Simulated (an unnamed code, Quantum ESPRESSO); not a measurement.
# Are band offsets transitive? CuCl, GaP and Si

Method. Quantum ESPRESSO 7.5, LDA with GBRV files. Each pair is a 5 + 5 layer (110) superlattice with atoms on ideal cubic sites at the pair's mean lattice constant; bulk valence tops are placed on the mean potential of each half. An offset X/Y is the valence top of Y less that of X.

| interface | a (Å) | valence offset (eV) |
| --- | --- | --- |
| CuCl/GaP | 5.356 | +0.321 |
| GaP/Si | 5.38 | +0.278 |

One more run was made and is withheld. What is the offset CuCl/Si, computed at a = 5.336 Å?

**Fit.** If offsets were properties of the bulk crystals alone, they would add: +0.321 + (+0.278) = +0.599 eV.

**Check.** +0.615 eV; the sum misses by −0.016 eV. The rule holds within 0.05 eV. The three lattice constants differ by up to 0.8 %, so strain shifts of the valence tops enter the miss along with interface dipoles.

Caveats: No interface relaxation, no spin-orbit coupling, thickness untested.

Wall times in the study that this comes from, which may hold more runs than are used here (LDA), on shared hosts:

| program | run | formula | atoms | k-mesh | cutoff | hardware | runs | wall time |
| --- | --- | --- | --- | --- | --- | --- | --- | --- |
| Quantum ESPRESSO's pw.x | SCF | various | 4 to 20 | 6×8×1 to 6×8×8 | 40 Ry | 4 MPI ranks of Arm Neoverse V1 | 6 | 7.2 s to 14 min each |
| Quantum ESPRESSO's pw.x | bands at fixed density | CuCl; GaP; Si | 4 | – | 40 Ry | 4 MPI ranks of Arm Neoverse V1 | 4 | 8.5 to 29 s each |
| Quantum ESPRESSO's average.x | – | various | 4 to 20 | – | – | 1 thread of Arm Neoverse V1 | 6 | 0.47 to 0.55 s each |
| Quantum ESPRESSO's pw.x | SCF | CuCl; Si; CuSi2Cl | 4 to 20 | 6×8×1 to 6×8×8 | 40 Ry | 4 MPI ranks of Arm Neoverse V2 | 3 | 8.1 s to 13 min each |
| Quantum ESPRESSO's pw.x | bands at fixed density | CuCl; Si | 4 | – | 40 Ry | 4 MPI ranks of Arm Neoverse V2 | 2 | 8.6 to 20 s each |
| Quantum ESPRESSO's average.x | – | CuCl; Si; CuSi2Cl | 4 to 20 | – | – | 1 thread of Arm Neoverse V2 | 3 | 0.47 to 0.55 s each |

Each time is that of one step. Some steps read the files of earlier runs, which need not all be listed here.
